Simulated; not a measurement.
## Simulated STM of V monolayer on Os(0001), started ferromagnetic: cost of one run

Plane-wave DFT, PBE, built-in PAW; Tersoff-Hamann images. The cell holds 10 atoms.

Input file input.yaml:

```yaml
crystal:
  lattice:
    - [5.48, 0.0, 0.0]
    - [1.37, 2.3729096064, 0.0]
    - [0.0, 0.0, 25.65292]
  atoms:
    - { symbol: Os, position: [0.0, 0.0, 0.3313462951] }
    - { symbol: Os, position: [0.5, 0.0, 0.3313462951] }
    - { symbol: Os, position: [0.33333333, 0.66666667, 0.4156731475] }
    - { symbol: Os, position: [0.83333333, 0.66666667, 0.4156731475] }
    - { symbol: Os, position: [1.1e-09, -1.1e-09, 0.4994725745] }
    - { symbol: Os, position: [0.5000000011, -1.1e-09, 0.4994725745] }
    - { symbol: Os, position: [0.3333333351, 0.6666666649, 0.5860892046] }
    - { symbol: Os, position: [0.8333333351, 0.6666666649, 0.5860892046] }
    - { symbol: V, position: [-1.84e-08, 1.84e-08, 0.6687840008], spin: 3.0 }
    - { symbol: V, position: [0.4999999816, 1.84e-08, 0.6687840008], spin: 3.0 }
magnetization:
  spin_polarized: true
kpoints:
  mp_grid: { grid: [3, 6, 1] }
hamiltonian:
  xc: pbe
scf:
  occupations: { method: fermi_dirac, width: 0.05 }
  convergence: { dr2_threshold: 1.0e-09 }
  n_extra_bands: 22
efield:
  axis: 3
  dipole_correction: true
  ramp_position: 0.97
  ramp_width: 0.06
output:
  band_densities: [{ e_range: [-0.7, 0] }, { e_range: [0, 0.7] }]
  write_potential: true
  write_density: true
  volumetric_format: npy
```

Launch:

```console
dft run input.yaml --threads 8 --pin off --max-ram 12288MiB --backend cpu --events-out ev --progress --plain --runs-dir out
```

The cutoff in use is 420 eV. For reference, a run of the same kind (10 atoms, 85 k-points, 99 bands, 6,495 plane waves and two spins; 28 SCF cycles) took 8.9 min and 5.6 GiB on the same hardware.

What time and memory should one allow on 8 threads of Arm Neoverse N1, shared host?

A cutoff of 420 eV is a sphere of radius 10.5 Å⁻¹, so a cell of 334 Å³ holds about V·G³/6π² = 6,519 plane waves. Symmetry cuts the 3×6×1 mesh from 18 to 8 points. The run has 8 k-points, 99 bands, 6,495 plane waves and two spins. Taking the work of a cycle as k-points × spins × bands × plane waves, that is 0.094 times the reference, or 50 s at the reference's 28 cycles. The run needed 27 SCF cycles, which makes it about 48 s. One copy of the wavefunctions takes 0.15 GiB at 16 bytes a coefficient, against 1.6 GiB in the reference; grids, projectors and work arrays come on top. Measured: about 36 s, with a peak of 1.7 GiB. The run was quicker than this simple count says.

[Logs are printed without paths, hosts, clocks, repeated set-up lines and the standing remarks that a program may print on its own settings, such as how far it seeks lower states.]

[Hosts, paths, dates, database ids (printed as entryN), source tags and the programs' standing remarks are cut or masked in the printed files.]
